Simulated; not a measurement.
## CoP in the zinc-blende structure: parallel and opposed starts

Aim: find out whether CoP in the zinc-blende structure keeps magnetic moments.

Method: LDA with U = 2.8 eV on Co d, ortho-atomic projectors; plane waves, U on orthogonalised atomic orbitals unless named otherwise, collinear spin, no spin–orbit coupling.

### Step 1. The structure

Symmetry: F-43m, No. 216, cubic system. The conventional cell has a = 4.883 Å, b = 4.883 Å, c = 4.883 Å, α = 90.00°, β = 90.00°, γ = 90.00°. Co has 4 P at 2.11 Å nearest. P has 4 Co at 2.11 Å nearest. zincblende prototype, lattice guessed from radii. Farther neighbours are not listed.

This cell was built for the study (zincblende prototype, lattice guessed from radii), not taken from an experiment; the compound need not form in this structure.

The cell was relaxed beforehand under PBEsol with U = 3.5 eV on Co d, ortho-atomic projectors, from parallel moments.

### Step 2. A first run with parallel moments

One run in the crystal's own cell, under LDA with U = 2.8 eV on Co d, ortho-atomic projectors, shows which elements keep a moment. Transition or f elements with 0.3 μB or more enter the spin model; moments induced on other atoms do not.

File input.yaml:

```yaml
crystal:
  lattice:
    - [0.0, 2.441673252, 2.441673252]
    - [2.441673252, 0.0, 2.441673252]
    - [2.441673252, 2.441673252, 0.0]
  atoms:
    - { symbol: Co, position: [0.0, 0.0, 0.0], spin: 2.0 }
    - { symbol: P, position: [0.25, 0.25, 0.25] }
magnetization:
  spin_polarized: true
kpoints:
  mp_grid: { grid: [14, 14, 14] }
hamiltonian:
  xc: lda
  hubbard:
    sites: [{ species: Co, l: d, u_eff: 2.8 }]
    projectors: ortho-atomic
scf:
  occupations: { method: fermi_dirac, width: 0.1 }
output:
  eigenvalues: true
```

On the command line:

```sh
$ dft run input.yaml --threads 4 --pin off --max-ram 8192MiB --backend cpu --events-out ev --progress --plain --runs-dir out
```

Numbers of over 12 decimals in the logs are rounded to 6 here.

What it wrote:

```text
Engine: dft, aarch64-unknown-linux-gnu
Pseudopotentials: kind: paw
Pseudopotential: Co, paw, valence charge 17, recommended cutoff 420 eV (normal), Co.paw
Pseudopotential: P, paw, valence charge 5, recommended cutoff 420 eV (normal), P.paw
Functional definition: SPW92
  exchange = slater_x
  correlation = pw_c
Crystal: 2 atoms, lattice volume = 29.113 Å³
Basis set: ecut = 420 eV, 537 PW (Γ)
Bands: 16, of which v1, the nominal top of the filled ones, is band 11 counted from 1 (10 counted from 0)
Symmetry: 24 space group operations
Space group: F-43m (ITA 216), of the structure as read, at distance tolerance 3.1e-5 Å
Magnetic group: BNS 216.74 (UNI 1576), of the structure as read, at distance tolerance 3.1e-5 Å
k-points: 104 of 2744 (time reversal used)
Non-local potential: Co, projectors of the file, l = 0: 3, l = 1: 2, l = 2: 3, l = 3: 1
Non-local potential: P, projectors of the file, l = 0: 2, l = 1: 2, l = 2: 2
PAW form: soft (Blöchl's): semilocal exchange-correlation on the pseudo side does not see the compensation charge
PAW frozen core: Co, regenerated for the run's functional, and the local potential with it (the file was generated under x = pbe(κ = 0.804, μ = 0.219515), c = pbe(β = 0.066725))
PAW frozen core: P, regenerated for the run's functional, and the local potential with it (the file was generated under x = pbe(κ = 0.804, μ = 0.219515), c = pbe(β = 0.066725))
PAW one-centre angular grid: Co, 590 points (default); XC on 64 Gauss nodes
PAW one-centre angular grid: P, 110 points (default); XC on 64 Gauss nodes
Initial density: superposition of atomic densities (chi_scale 0.1, normalization cell)
Starting moments: Σ|m| = 2 μB on 1 of 2 sites
Initial wavefunctions: pseudopotential atomic-orbital guess
Functional: x = slater, c = lda
SCF iter   1: F=—  HF=-5786.949598 eV  |F-HF|=—  |Δ(HF+E_count)|=         —  Δρ=1.26e-1 (↑3.66e-2 ↓1.26e-1)  dr2=3.39e0  dr2_m=1.50e0  M=0.816 μB ∫|m|=1.042 μB  β_m=0.30  ethr=3.10e-3  ⟨swp⟩=6.1  Hψ=18804  notcnv=0
preconditioner: auto → Kerker (q_TF=auto, 2.604 Å⁻¹)  [metal: Δε(μ)=0.009 eV  Ē_g=10.340 eV  σ=0.100 eV  W_gap=0.02  n_scr=14 (ndim 8)  ℏωp=25.7 eV  f_vac=0.000  D(μ)=1.05/eV (n_scr^D=8)]
spin=Collinear: Kerker preconditioning applied to the charge; magnetization (m = ρ↑ − ρ↓) channel mixes plain (no charge-response kernel on spin).
SCF iter   2: F=—  HF=-5786.934577 eV  |F-HF|=—  |Δ(HF+E_count)|=   1.50e-2  Δρ=6.76e-2 (↑6.76e-2 ↓4.56e-2)  dr2=4.83e-1  dr2_m=6.87e-1  M=0.843 μB ∫|m|=1.095 μB  β_m=0.30  ethr=3.10e-3  ⟨swp⟩=2.5  Hψ=7345  notcnv=0  defer=52
[...]
spin-set hold released at iteration 12 (site moments contracting): the magnetisation degrees of freedom join the quasi-Newton model from the next iteration; the mixer history was flushed
[...]
SCF 1 converged in 22 iterations: F = -5787.144172 eV  dr2 = 1.45e-9
[...]
Bands: 17, of which v1, the nominal top of the filled ones, is band 11 counted from 1 (10 counted from 0)
Symmetry: 1 space group operations
k-points: 1376 of 2744 (time reversal used)
Starting moments: Σ|m| = 3 μB on 1 of 2 sites
[...]
spin=Collinear: Kerker preconditioning applied to the charge; magnetization (m = ρ↑ − ρ↓) channel mixes plain (no charge-response kernel on spin).
[...]
WARN: the starting moments were not kept: the SCF closed with an absolute magnetisation of 3.3e-7 μB, where they sum to 2 μB in size (1 site). That is at most 0.1 of that sum. Measured as dr2_m measures the in/out step, that magnetisation stands 3.9e-14 eV from none, at or under the dr2_threshold of 1.0e-7 eV: it is no larger than a step whose dr2_m would equal this threshold. The system may hold no moment; this SCF  [...]
SCF converged after 22 iterations
Magnetization: -0.0000 μB (11.0000 up, 11.0000 down)
Absolute magnetization: 0.0000 μB (∫|ρ↑−ρ↓|, with the PAW one-centre terms)
Spin contamination: 0.0000 ħ² per cell (⟨S²⟩ above its minimum at these occupations)
Per-site moments (μB) at R_I (Å): [(-8.437516532363017e-8, 0.872252), (6.834620422635874e-8, 0.872252)]
Free energy (F): -5787.144172 eV
Harris-Foulkes:  -5787.144172 eV  (|F-HF|=9.69e-10)
Internal energy: -5787.101840 eV  (E = F + TS)
E sigma→0 (E₀):  -5787.123006 eV
Entropy (-TS):   -0.042332 eV (-21.166 meV/atom)
Fermi energy:    10.937397 eV
--- Per-component energies (eV) ---
  E_band       = -345.322993
  E_kinetic    = 533.590778
  E_local      = -3965.866621  (includes V_loc(G=0)·N_el)
  E_nonlocal   = 499.110604
  E_hartree    = 1685.238462
  E_xc         = -220.093374
  E_vxc        = -267.202886  (∫ρ·V_xc dr)
  E_hubbard    = 2.061404  (on-site DFT+U / exact-exchange correction)
  E_vhub       = -7.292694  (the Hubbard potential's part of the band-sum identity)
  E_paw        = -1998.119164  (= ΣΔE_a)
  E_vpaw       = -508.141947  (= ΣTr[D̂ρ^β])
  E_aug_tail   = 0.000028  (compensation charges beyond the density's cutoff)
  E_ewald      = -2323.559558
  E_core_change = 0.535602  (= ΣΔE_core)
  E_smearing   = -0.042332  (= −TS)
  E_closure    = 0.000000  (closes the sum)
  Σ components = -5787.144172   (vs F -5787.144172, Δ=0.00e0)
--- Band table (eV; the first three rows and the last of 208) ---
  k-point 0 ↑: bands = [... 7 lower, 7.0214, 8.7868, 8.7868, 15.7160, 15.7160, 15.7160, 17.9150, 18.7055, ... 1 higher]
  k-point 1 ↑: bands = [... 7 lower, 7.0428, 8.7779, 8.7779, 15.0519, 15.5645, 15.5645, 18.1247, 18.8935, ... 1 higher]
  k-point 2 ↑: bands = [... 7 lower, 7.0991, 8.7622, 8.7622, 13.7869, 15.2002, 15.2002, 18.1916, 19.3156, ... 1 higher]
  k-point 103 ↓: bands = [... 7 lower, 8.1663, 8.5063, 8.9453, 9.4536, 10.3934, 11.3455, 18.8296, 20.0777, ... 1 higher]
Occupation matrices written to <dir>
```

The job ended after 44 s (4 threads of Arm Neoverse V1, shared host; peak memory 1.7 GiB).

Reading the cycles: dr2 is the Hartree energy of the density residual (eV), the measure of convergence; HF is the Harris–Foulkes estimate of the energy, which meets the free energy F at convergence.

No atom keeps a moment above 0.05 μB.

The run ends non-magnetic; no element reaches 0.3 μB.

### Step 3. Parallel start

The parallel start is run again with a narrower occupation width, which is kinder to small moments.

Changes to input.yaml since step 2:

```diff
@@ -18,3 +18,3 @@
 scf:
-  occupations: { method: fermi_dirac, width: 0.1 }
+  occupations: { method: fermi_dirac, width: 0.08 }
 output:
```

What it wrote:

```text
[...]
Crystal: 2 atoms, lattice volume = 29.113 Å³
Basis set: ecut = 420 eV, 537 PW (Γ)
Bands: 16, of which v1, the nominal top of the filled ones, is band 11 counted from 1 (10 counted from 0)
[... 1 set-up line left out ...]
[...]
k-points: 104 of 2744 (time reversal used)
[...]
Starting moments: Σ|m| = 2 μB on 1 of 2 sites
[...]
SCF iter   1: F=—  HF=-5786.943337 eV  |F-HF|=—  |Δ(HF+E_count)|=         —  Δρ=1.26e-1 (↑3.66e-2 ↓1.26e-1)  dr2=3.40e0  dr2_m=1.50e0  M=0.815 μB ∫|m|=1.042 μB  β_m=0.30  ethr=3.10e-3  ⟨swp⟩=6.1  Hψ=18862  notcnv=0
[...]
SCF iter  22: F=-5787.136576 eV  HF=-5787.136576 eV  |F-HF|=1.74e-9  |Δ(HF+E_count)|=  4.00e-11  Δρ=1.74e-6 (↑1.74e-6 ↓1.47e-6)  dr2=2.36e-9  dr2_m=1.00e-11  M=0.000 μB ∫|m|=0.000 μB  ethr=4.15e-11  ⟨swp⟩=1.0  Hψ=7954  notcnv=0
SCF 1 converged in 22 iterations: F = -5787.136576 eV  dr2 = 2.36e-9
[...]
Bands: 17, of which v1, the nominal top of the filled ones, is band 11 counted from 1 (10 counted from 0)
[... 1 set-up line left out ...]
k-points: 1376 of 2744 (time reversal used)
Starting moments: Σ|m| = 3 μB on 1 of 2 sites
[...]
SCF converged after 22 iterations
Magnetization: 0.0000 μB (11.0000 up, 11.0000 down)
Absolute magnetization: 0.0000 μB (∫|ρ↑−ρ↓|, with the PAW one-centre terms)
[...]
Per-site moments (μB) at R_I (Å): [(8.497278969653818e-6, 0.872252), (-5.395791807825063e-7, 0.872252)]
Free energy (F): -5787.136576 eV
[...]
Internal energy: -5787.109668 eV  (E = F + TS)
E sigma→0 (E₀):  -5787.123122 eV
Entropy (-TS):   -0.026908 eV (-13.454 meV/atom)
Fermi energy:    10.935698 eV
[...]
--- Band table (eV; the first three rows and the last of 208) ---
  k-point 0 ↑: bands = [... 7 lower, 7.0221, 8.7887, 8.7887, 15.7163, 15.7163, 15.7163, 17.9147, 18.7055, ... 1 higher]
  k-point 1 ↑: bands = [... 7 lower, 7.0434, 8.7798, 8.7798, 15.0522, 15.5648, 15.5648, 18.1245, 18.8935, ... 1 higher]
  k-point 2 ↑: bands = [... 7 lower, 7.0997, 8.7641, 8.7641, 13.7873, 15.2006, 15.2006, 18.1915, 19.3156, ... 1 higher]
  k-point 103 ↓: bands = [... 7 lower, 8.1671, 8.5064, 8.9467, 9.4554, 10.3946, 11.3467, 18.8298, 20.0777, ... 1 higher]
Occupation matrices written to <dir>
```

Wall time 45 s (4 threads); peak memory 1.7 GiB; 2.8 min of CPU time.

No atom keeps a moment above 0.05 μB.

The run ends non-magnetic.

### Step 4. Compensated q=(0,1/2,1/2) +− start

Some crystals lose a parallel moment but keep an opposed one, so this pattern is tried.

input.yaml, the sections that differ from step 3:

```yaml
crystal:
  lattice:
    - [0.0, 2.441673252, 2.441673252]
    - [4.883346504, 0.0, 4.883346504]
    - [4.883346504, 2.441673252, 2.441673252]
  atoms:
    - { symbol: Co, position: [0.0, 0.0, 0.0], spin: 2.0 }
    - { symbol: Co, position: [0.0, 0.5, 0.0], spin: -2.0 }
    - { symbol: P, position: [0.25, 0.0, 0.25] }
    - { symbol: P, position: [0.25, 0.5, 0.25] }
output:
  eigenvalues: true
  write_density: true
  write_potential: true
  elf: true
  volumetric_format: npy
# magnetization, kpoints, hamiltonian, scf: as in step 3
```

What it wrote:

```text
[...]
k-point 1 ↑: bands = [... 18 lower, 8.7796, 9.2447, 9.7567, 10.8135, 10.8939, 15.0522, 15.5648, 15.5648, ... 3 higher]
  k-point 2 ↑: bands = [... 18 lower, 8.7639, 9.1862, 9.7335, 11.0399, 11.2857, 13.7873, 15.2005, 15.2005, ... 3 higher]
  k-point 287 ↓: bands = [... 18 lower, 8.9373, 8.9373, 9.4540, 9.4540, 10.3782, 10.3782, 11.3619, 11.3619, ... 3 higher]
Occupation matrices written to <dir>
[key lines of the parts left out:]
SCF converged after 24 iterations
Magnetization: 0.0000 μB (22.0000 up, 22.0000 down)
Free energy (F): -11574.272877 eV
Fermi energy:    10.937986 eV
```

Wall time 4 min (4 threads); peak memory 4.5 GiB; 16 min of CPU time.

No atom keeps a moment above 0.05 μB.

The run ends non-magnetic.

### Step 5. Compensated q=(0,0,1/2) +− start

Some crystals lose a parallel moment but keep an opposed one, so this pattern is tried.

This run holds the same structure in another cell (b 6.906 → 3.453 Å, c 5.981 → 6.906 Å, α 30.0 → 60.0°, β 54.7 → 60.0°).

input.yaml, the sections that differ from step 4:

```yaml
crystal:
  lattice:
    - [0.0, 2.441673252, 2.441673252]
    - [2.441673252, 0.0, 2.441673252]
    - [4.883346504, 4.883346504, 0.0]
  atoms:
    - { symbol: Co, position: [0.0, 0.0, 0.0], spin: 2.0 }
    - { symbol: Co, position: [0.0, 0.0, 0.5], spin: -2.0 }
    - { symbol: P, position: [0.25, 0.25, 0.125] }
    - { symbol: P, position: [0.25, 0.25, 0.625] }
kpoints:
  mp_grid: { grid: [14, 14, 7] }
output:
  eigenvalues: true
# magnetization, hamiltonian, scf: as in step 4
```

What it wrote:

```text
[...]
Crystal: 4 atoms, lattice volume = 58.227 Å³
Basis set: ecut = 420 eV, 1105 PW (Γ)
Bands: 29, of which v1, the nominal top of the filled ones, is band 22 counted from 1 (21 counted from 0)
Symmetry: 6 space group operations
[...]
k-points: 144 of 1372 (time reversal used)
[...]
Starting moments: Σ|m| = 4 μB on 2 of 4 sites
[...]
k-point 1 ↑: bands = [... 18 lower, 9.0212, 9.0212, 9.7891, 13.6224, 13.6224, 15.0522, 15.5648, 15.5648, ... 3 higher]
  k-point 2 ↑: bands = [... 18 lower, 8.9202, 8.9202, 10.3598, 13.7873, 13.9048, 13.9048, 15.2006, 15.2006, ... 3 higher]
  k-point 143 ↓: bands = [... 18 lower, 8.9071, 8.9850, 9.8519, 10.1025, 10.5256, 10.6547, 11.9730, 12.3228, ... 3 higher]
Occupation matrices written to <dir>
[key lines of the parts left out:]
SCF converged after 24 iterations
Magnetization: 0.0000 μB (22.0000 up, 22.0000 down)
Free energy (F): -11574.273152 eV
Fermi energy:    10.935687 eV
```

Run time: 83 s. Hardware: 4 threads; peak memory 2.2 GiB; 5.5 min of CPU time.

No atom keeps a moment above 0.05 μB.

The run ends non-magnetic.

### Step 6. Outcome

```
start “parallel +”                   : non-magnetic
start “compensated q=(0,1/2,1/2) +−” : non-magnetic
start “compensated q=(0,0,1/2) +−”   : non-magnetic
```

In words: CoP in the zinc-blende structure keeps no moment at this level from any start that finished. The cell was built from a prototype and relaxed; a distortion that needs a larger cell, or another structure that the compound may prefer, is not captured.

[Logs and program files are shortened in this print: banners, set-up blocks, solver, clock and traceback lines can be left out without a mark of their own.]

[Logs are printed without paths, hosts, clocks, repeated set-up lines and the standing remarks that a program may print on its own settings, such as how far it seeks lower states.]

[Hosts, paths, dates, database ids (printed as entryN), source tags and the programs' standing remarks are cut or masked in the printed files.]

[Where a cell is said to come from a database of computed structures, the database is the Materials Project.]
